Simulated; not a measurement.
**LaBi (honeycomb monolayer): band edges against the vacuum level**

Wanted: ionisation potential and electron affinity of LaBi (honeycomb monolayer) from density functionals and G0W0.

Main program and level: unnamed code; density functionals and G0W0, plane waves, PAW, Coulomb interaction cut off across the vacuum.

### 1. The structure

The cell holds 2 atoms: 1 La and 1 Bi. Cell: a = 5.405 Å, b = 5.405 Å, c = 23.200 Å, α = 90.0°, β = 90.0°, γ = 120.0°. Vacuum lies along c.

The structure was relaxed with PBE. The runs that relaxed it are not among those shown. Spin-orbit coupling is left out unless a step names it. The default PAW set here is soft_2. Its files were made with PBE. The Coulomb interaction is cut off across the vacuum.

### 2. PBE, 3×3×1 mesh

The cheap functional maps the bands first; the places of the edges decide which points the dearer methods must see.

This step: DFT, PBE, plane waves, PAW.

input.yaml reads:

```yaml
crystal:
  lattice:
    - [5.4052815204, 0.0, 0.0]
    - [-2.7026407602, 4.6811111113, 0.0]
    - [0.0, 0.0, 23.2]
  atoms:
    - { symbol: La, position: [0.3333333333, 0.6666666667, 0.4995783289] }
    - { symbol: Bi, position: [0.6666666667, 0.3333333333, 0.5004216711] }
  periodic: [true, true, false]
kpoints:
  mp_grid: { grid: [3, 3, 1] }
  band_path:
    path:
      - [0, 0, 0]
      - [0.5, 0, 0]
      - [0.3333333333333, 0.3333333333333, 0]
      - [0, 0, 0]
    npoints: 10
hamiltonian:
  xc: pbe
scf:
  occupations: { method: fermi_dirac, width: 0.02 }
  n_extra_bands: 4
output:
  eigenvalues: true
  forces: true
  stress: true
  write_density: true
  write_potential: true
  elf: true
  volumetric_format: npy
```

Launch:

```sh
$ dft run input.yaml --threads 4 --pin off --max-ram 13824MiB --backend cpu --events-out ev --progress --plain --runs-dir out
```

Numbers of over 12 decimals in the logs are rounded to 6 here.

Log:

```text
scf.n_extra_bands = 4 over 13 filled bands (N_el = 26.0): the run solves 17 bands
Engine: dft, aarch64-unknown-linux-gnu
Pseudopotentials: kind: paw
Pseudopotential: La, paw, valence charge 11, recommended cutoff 420 eV (normal), La.paw
Pseudopotential: Bi, paw, valence charge 15, recommended cutoff 420 eV (normal), Bi.paw
Functional definition: PBE
  parameter kappa = 0.804
  parameter beta = 0.066725
  exchange = pbe_x(kappa = kappa, mu = beta*pi^2/3)
  correlation = pbe_c(beta = beta)
Crystal: 2 atoms, lattice volume = 587.023 Å³
Basis set: ecut = 420 eV, 11447 PW (Γ), exchange–correlation on 80×80×320 points (8 copies of the dense FFT grid, shifted against one another)
Bands: 17, of which v1, the nominal top of the filled ones, is band 13 counted from 1 (12 counted from 0)
Symmetry: 6 space group operations
Space group: P3m1 (ITA 156), of the structure as read, at distance tolerance 8.4e-5 Å
k-points: 3 of 9 (time reversal used)
Non-local potential: La, projectors of the file, l = 0: 3, l = 1: 2, l = 2: 2, l = 3: 3
Non-local potential: Bi, projectors of the file, l = 0: 2, l = 1: 2, l = 2: 2, l = 3: 2
PAW form: soft (Blöchl's): semilocal exchange-correlation on the pseudo side does not see the compensation charge
PAW one-centre angular grid: La, 590 points (default); XC on 64 Gauss nodes
PAW one-centre angular grid: Bi, 590 points (default); XC on 64 Gauss nodes
Initial density: superposition of atomic densities (neutral atoms: chi_scale 0, normalization atom), corrected by the library's trained network
Initial wavefunctions: pseudopotential atomic-orbital guess
Functional: x = pbe(κ = 0.804, μ = 0.219515), c = pbe(β = 0.066725)
SCF iter   1: F=—  HF=-18646.607762 eV  |F-HF|=—  |Δ(HF+E_count)|=         —  Δρ=1.25e-3  dr2=1.68e-2  ethr=1.77e-3  ⟨swp⟩=7.7  Hψ=306  notcnv=0
preconditioner: auto → Resta (q_TF=auto, 1.623 Å⁻¹)  ε∞=3.5  [insulator: Δε(μ)=1.329 eV  Ē_g=2.362 eV  σ=0.020 eV  W_gap=1.00  n_scr=52 (ndim 8)  ℏωp=3.8 eV  f_vac=0.768  D(μ)=0.00/eV (n_scr^D=0)  ε∞_Penn≈3.5  vacuum switching on, ρ_ref=4.0e-4 e/Å³]
SCF iter   2: F=—  HF=-18646.608432 eV  |F-HF|=—  |Δ(HF+E_count)|=   6.70e-4  Δρ=6.03e-4  dr2=3.38e-3  ethr=6.48e-5  ⟨swp⟩=5.0  Hψ=161  notcnv=0
SCF iter   3: F=—  HF=-18646.609261 eV  |F-HF|=—  |Δ(HF+E_count)|=   8.29e-4  Δρ=2.91e-4  dr2=1.18e-3  ethr=1.30e-5  ⟨swp⟩=4.0  Hψ=97  notcnv=0
SCF iter   4: F=—  HF=-18646.610138 eV  |F-HF|=—  |Δ(HF+E_count)|=   8.77e-4  Δρ=6.36e-5  dr2=6.84e-5  ethr=4.55e-6  ⟨swp⟩=3.7  Hψ=96  notcnv=0
SCF iter   5: F=—  HF=-18646.610216 eV  |F-HF|=—  |Δ(HF+E_count)|=   7.83e-5  Δρ=2.29e-5  dr2=7.30e-6  ethr=2.63e-7  ⟨swp⟩=3.3  Hψ=102  notcnv=0
SCF iter   6: F=—  HF=-18646.610210 eV  |F-HF|=—  |Δ(HF+E_count)|=   6.13e-6  Δρ=8.38e-6  dr2=8.72e-7  ethr=2.81e-8  ⟨swp⟩=2.7  Hψ=92  notcnv=0
SCF iter   7: F=—  HF=-18646.610210 eV  |F-HF|=—  |Δ(HF+E_count)|=   2.20e-7  Δρ=2.69e-6  dr2=2.25e-7  ethr=3.35e-9  ⟨swp⟩=3.3  Hψ=112  notcnv=0
SCF iter   8: F=-18646.610210 eV  HF=-18646.610210 eV  |F-HF|=7.75e-9  |Δ(HF+E_count)|=   3.30e-8  Δρ=1.17e-6  dr2=1.69e-8  ethr=3.85e-10  ⟨swp⟩=18.3  Hψ=567  notcnv=0
SCF 1 converged in 8 iterations: F = -18646.610210 eV  dr2 = 1.69e-8
[...]
NSCF: frozen V_eff on 31 k-points
WARN: The output density's exchange-correlation potential varies sharply where the density is thin. Do not read a vacuum level from v_tot or v_xc, or from such a field of the output density. On a cell that repeats whose density bears no net charge and no dipole along the vacuum's axis use v_es (v_loc + v_h of the components); under efield.dipole_correction with no amplitude use v_es + v_field, which holds any externa [...]
SCF converged after 8 iterations
Free energy (F): -18646.610210 eV
Harris-Foulkes:  -18646.610210 eV  (|F-HF|=7.75e-9)
Internal energy: -18646.610210 eV  (E = F + TS)
E sigma→0 (E₀):  -18646.610210 eV
Fermi energy:    -3.373655 eV
--- Per-component energies (eV) ---
  E_band       = -500.887607
  E_kinetic    = 493.373892
  E_local      = -14621.494424  (includes V_loc(G=0)·N_el)
  E_nonlocal   = 654.243576
  E_hartree    = 6806.089959
  E_xc         = -287.585425
  E_vxc        = -287.924579  (∫ρ·V_xc dr)
  E_paw        = -16081.284489  (= ΣΔE_a)
  E_vpaw       = -351.255147  (= ΣTr[D̂ρ^β])
  E_aug_tail   = -0.000436  (compensation charges beyond the density's cutoff)
  E_ewald      = 4390.047138
  E_smearing   = -0.000000  (= −TS)
  E_closure    = -0.000000  (closes the sum)
  Σ components = -18646.610210   (vs F -18646.610210, Δ=0.00e0)
--- Forces (eV/Å), atoms counted from 1 ---
  atom   1  La     0.00000000    -0.00000000     0.00064141
  atom   2  Bi     0.00000000     0.00000000    -0.00059564
  max |Σ_I F_I| component: 4.58e-5 eV/Å
--- 2D stress c σ (N/m, compression-positive) ---
       -0.071053       0.000000       0.000000
        0.000000      -0.071053       0.000000
        0.000000       0.000000       0.000000
  P = ½ c Tr σ = -0.0711 N/m
--- Band table (eV) ---
  k-point 0: bands = [... 9 lower, -13.1876, -4.9738, -4.9738, -4.1501, -2.7386, -2.3094, -2.3094, -2.3023]
  k-point 1: bands = [... 9 lower, -12.9139, -5.1931, -4.3878, -4.3181, -2.3642, -2.3494, -2.3272, -2.3042]
  k-point 2: bands = [... 9 lower, -12.7728, -5.0063, -4.4442, -4.0226, -2.4400, -2.4206, -2.3429, -2.3245]
```

Run time: 5.2 s. Hardware: 4 threads of Arm Neoverse V1, shared host; peak memory 0.75 GiB.

This step gave:

```yaml
filled_bands: 13
gap: 1.267 eV
valence_top_at: k = (0.433, 0.133, 0.000)
conduction_bottom_at: Γ
least_direct_gap: 1.411 eV
cell_height: 23.2 Å
thickness_between_outer_atoms: 0.01957 Å
ionisation_potential_top_face: 4.034 eV
electron_affinity_top_face: 2.767 eV
```

The gap is indirect, with the least direct gap 0.14 eV higher.

The planar mean of the electrostatic potential energy by height above the sheet's middle:

```csv
height above the sheet's middle (Å),planar mean of the electrostatic potential energy (eV)
-6.5,-0.0289
-6.0,-0.0290
-5.5,-0.0292
-5.0,-0.0296
-4.5,-0.0311
-4.0,-0.0355
-3.5,-0.0483
-3.0,-0.0865
-2.5,-0.197
-2.0,-0.516
-1.5,-1.45
-1.0,-4.36
-0.5,-12.0
0.0,-16.2
0.5,-12.1
1.0,-4.32
1.5,-1.40
2.0,-0.456
2.5,-0.137
3.0,-0.0275
3.5,0.0100
4.0,0.0226
4.5,0.0269
5.0,0.0282
5.5,0.0287
6.0,0.0288
6.5,0.0289
```

### 3. HSE06, 3×3×1 mesh

HSE06 mixes in a quarter of exact exchange at short range. Exchange couples all pairs of k points, which makes a full band path dear, so levels are read on the mesh and at chosen points.

This step: DFT, HSE06, plane waves, PAW.

input.yaml reads:

```yaml
crystal:
  lattice:
    - [5.4052815204, 0.0, 0.0]
    - [-2.7026407602, 4.6811111113, 0.0]
    - [0.0, 0.0, 23.2]
  atoms:
    - { symbol: La, position: [0.3333333333, 0.6666666667, 0.4995783289] }
    - { symbol: Bi, position: [0.6666666667, 0.3333333333, 0.5004216711] }
  periodic: [true, true, false]
kpoints:
  mp_grid: { grid: [3, 3, 1] }
  band_path:
    path:
      - [0.0, 0.0, 0.0]
      - [0.5, 0.0, 0.0]
      - [0.3333333333, 0.3333333333, 0.0]
      - [0.4333333333, 0.1333333333, 0.0]
    npoints: 1
hamiltonian:
  xc: hse06
scf:
  occupations: { method: fixed }
  n_extra_bands: 4
  convergence: { dr2_threshold: 1.0e-10 }
output:
  eigenvalues: true
```

Log:

```text
[...]
davidson cushion auto → on  (no smearing: the cushion is to keep the highest requested band from converging to the state above it; pin scf.eigensolver.cushion to override)
Crystal: 2 atoms, lattice volume = 587.023 Å³
Basis set: ecut = 420 eV, 11447 PW (Γ)
Bands: 17, of which v1, the nominal top of the filled ones, is band 13 counted from 1 (12 counted from 0)
Symmetry: 6 space group operations
[...]
k-points: 3 of 9 (time reversal used)
[...]
SCF iter   1: F=—  HF=-18646.606209 eV  |F-HF|=—  |Δ(HF+E_count)|=         —  Δρ=1.32e-3  dr2=2.03e-2  ethr=1.77e-3  ⟨swp⟩=7.3  Hψ=255  notcnv=0
[...]
SCF iter   5: F=-18646.610098 eV  HF=-18646.610077 eV  |F-HF|=2.14e-5  |Δ(HF+E_count)|=   3.66e-6  Δρ=5.86e-5  dr2=2.66e-5  ethr=1.57e-6  ⟨swp⟩=6.0  Hψ=151  notcnv=0
SCF 1 stopped early in 5 iterations: F = -18646.610098 eV  dr2 = 2.66e-5
[...]
NSCF: frozen V_eff on 4 k-points
hybrid SCF converged: 2 outer / 15 inner (+5 warm-up), last move |dexx| = 3.12e-6 eV, tail = 2.16e-8 eV
Stability not checked: this state was not tested for a lower state beside it, because the functional holds exact exchange (a hybrid, or Hartree-Fock), whose exchange loop this test does not read (fock_operator; see scf.lower_state_search)
Free energy (F): -18655.115290 eV
Frozen-core exchange: fock
[...]
Internal energy: -18655.115290 eV  (E = F + TS)
E sigma→0 (E₀):  -18655.115290 eV
Fermi energy:    -4.488668 eV
[...]
--- Band table (eV) ---
  k-point 0: bands = [... 9 lower, -14.3529, -5.5409, -5.5409, -4.4887, -2.5058, -1.6163, -1.6163, -1.2334]
  k-point 1: bands = [... 9 lower, -14.0352, -5.7497, -4.7918, -4.7433, -2.0481, -1.7771, -1.1953, -1.1735]
  k-point 2: bands = [... 9 lower, -13.8720, -5.5195, -4.8069, -4.4933, -2.3623, -2.2853, -1.8086, -0.6410]
  the weakly bound empty levels are not read free of the cell's end (exact_exchange)
```

Elapsed: 61 s, on 4 threads; peak memory 1.4 GiB; 3.5 min of CPU time.

Numbers from this step:

```yaml
gap: 1.934 eV
valence_top_at: M
conduction_bottom_at: Γ
least_direct_gap: 1.983 eV
cell_height: 23.2 Å
thickness_between_outer_atoms: 0.01957 Å
ionisation_potential_top_face: 4.470 eV
electron_affinity_top_face: 2.536 eV
exact_exchange_fraction: 0.25
```

The gap stands +0.67 eV against PBE, and the valence top moves to (0.500, 0.000, 0.000).

### 4. PBE0, 3×3×1 mesh

PBE0 keeps its quarter of exact exchange at all distances, which suits crystals with ε∞ near 4 best.

This step: DFT, PBE0, plane waves, PAW.

Edit input.yaml of step 3 so:

```diff
@@ -19,3 +19,3 @@
 hamiltonian:
-  xc: hse06
+  xc: pbe0
 scf:
@@ -23,3 +23,2 @@
   n_extra_bands: 4
-  convergence: { dr2_threshold: 1.0e-10 }
 output:
```

Log:

```text
[...]
Crystal: 2 atoms, lattice volume = 587.023 Å³
Basis set: ecut = 420 eV, 11447 PW (Γ)
Bands: 17, of which v1, the nominal top of the filled ones, is band 13 counted from 1 (12 counted from 0)
Symmetry: 6 space group operations
[...]
k-points: 3 of 9 (time reversal used)
[...]
SCF iter   1: F=—  HF=-18646.606304 eV  |F-HF|=—  |Δ(HF+E_count)|=         —  Δρ=1.32e-3  dr2=2.05e-2  ethr=1.77e-3  ⟨swp⟩=7.3  Hψ=255  notcnv=0
[...]
Internal energy: -18650.875786 eV  (E = F + TS)
E sigma→0 (E₀):  -18650.875786 eV
Fermi energy:    -4.846457 eV
[...]
--- Band table (eV) ---
  k-point 0: bands = [... 9 lower, -14.7633, -5.9299, -5.9299, -4.8465, -2.1746, -1.2643, -1.2643, -0.8935]
  k-point 1: bands = [... 9 lower, -14.4412, -6.1378, -5.1467, -5.1094, -1.6940, -1.4278, -0.8494, -0.8273]
  k-point 2: bands = [... 9 lower, -14.2753, -5.8790, -5.1744, -4.8553, -2.0513, -1.9568, -1.4444, -0.2708]
  the weakly bound empty levels are not read free of the cell's end (exact_exchange)
[key lines of the parts left out:]
Free energy (F): -18650.875786 eV
```

Elapsed: 58 s, on 4 threads; peak memory 1.4 GiB.

Numbers from this step:

| Item | Value |
| --- | --- |
| gap | 2.583 eV |
| valence top at | M |
| conduction bottom at | Γ |
| least direct gap | 2.672 eV |
| ionisation potential (top face) | 4.787 eV |
| electron affinity (top face) | 2.204 eV |

The gap stands +1.32 eV against PBE, and the valence top moves to (0.500, 0.000, 0.000).

### 5. G0W0@PBE, 141 bands, 3×3×1 mesh

Now the one-shot GW correction: screening in the RPA, then the self-energy of the levels asked for.

This step: G0W0 on PBE, plane waves, PAW.

input.yaml reads:

```yaml
crystal:
  lattice:
    - [5.4052815204, 0.0, 0.0]
    - [-2.7026407602, 4.6811111113, 0.0]
    - [0.0, 0.0, 23.2]
  atoms:
    - { symbol: La, position: [0.3333333333, 0.6666666667, 0.4995783289] }
    - { symbol: Bi, position: [0.6666666667, 0.3333333333, 0.5004216711] }
  periodic: [true, true, false]
kpoints:
  mp_grid: { grid: [3, 3, 1] }
hamiltonian:
  xc: pbe
scf:
  occupations: { method: fixed }
gw:
  n_empty_bands: 128
  ecut_chi: 21.0
  qp_bands: [v2, c2]
  qp_kpoints: band_edges
  screening: { model: contour_deformation }
```

Log:

```text
[...]
Crystal: 2 atoms, lattice volume = 587.023 Å³
Basis set: ecut = 420 eV, 11447 PW (Γ)
Bands: 17, of which v1, the nominal top of the filled ones, is band 13 counted from 1 (12 counted from 0)
Symmetry: 6 space group operations
[...]
k-points: 3 of 9 (time reversal used)
[...]
1    15     -2.3494   -19.6000    -9.2771   -33.0570  0.5455     1.6949     1.8305  root ?
     2    12     -4.4443   -12.1121     1.0815   -10.7189  0.6963    -4.7608    -4.7560  root
     2    13     -4.0227   -13.5749     1.3090   -12.0240  0.7176    -4.2671    -4.2646  root
     2    14     -2.4401    -7.8548    -3.5453   -12.5284  0.6890    -1.2111    -1.3118  root ?
     2    15     -2.4207    -7.9789    -3.7202   -12.8743  0.6839    -1.1271    -1.2455  root ?
[key lines of the parts left out:]
SCF converged after 8 iterations
Free energy (F): -18646.610167 eV
Fermi energy:    -4.022652 eV
```

It took 13 s on 4 threads; peak memory 1.3 GiB.

Numbers from this step:

```yaml
bands_summed: 141
plane_waves_in_the_screening_matrix: 125
g0w0_gap_on_the_mesh: 2.551 eV
k_of_the_valence_top: 0.3333, 0.3333, 0
k_of_the_conduction_bottom: 0, 0, 0
starting_gap_on_the_mesh: 1.284 eV
least_direct_g0w0_gap_on_the_computed_points: 2.776 eV
```

The gap on the mesh goes from 1.28 eV to 2.55 eV, a correction of +1.27 eV. Between the two edge states, bare exchange in place of the xc potential would open the gap by 6.33 eV, and correlation takes back 5.06 eV.

(Continued in part 2 of 2.)

[Paths, hosts, dates, memory and timing lines, banners, echoed tables and standing remarks are left out of the program output.]

[Logs are printed without paths, hosts, clocks, repeated set-up lines and the standing remarks that a program may print on its own settings, such as how far it seeks lower states.]

[Runs of the session that timed out or met a known fault of the program may be left out.]

[Cells called generated may have been cut or substituted from an entry of the Crystallography Open Database or the Materials Project.]

[Hosts, paths, dates, database ids (printed as entryN), source tags and the programs' standing remarks are cut or masked in the printed files.]
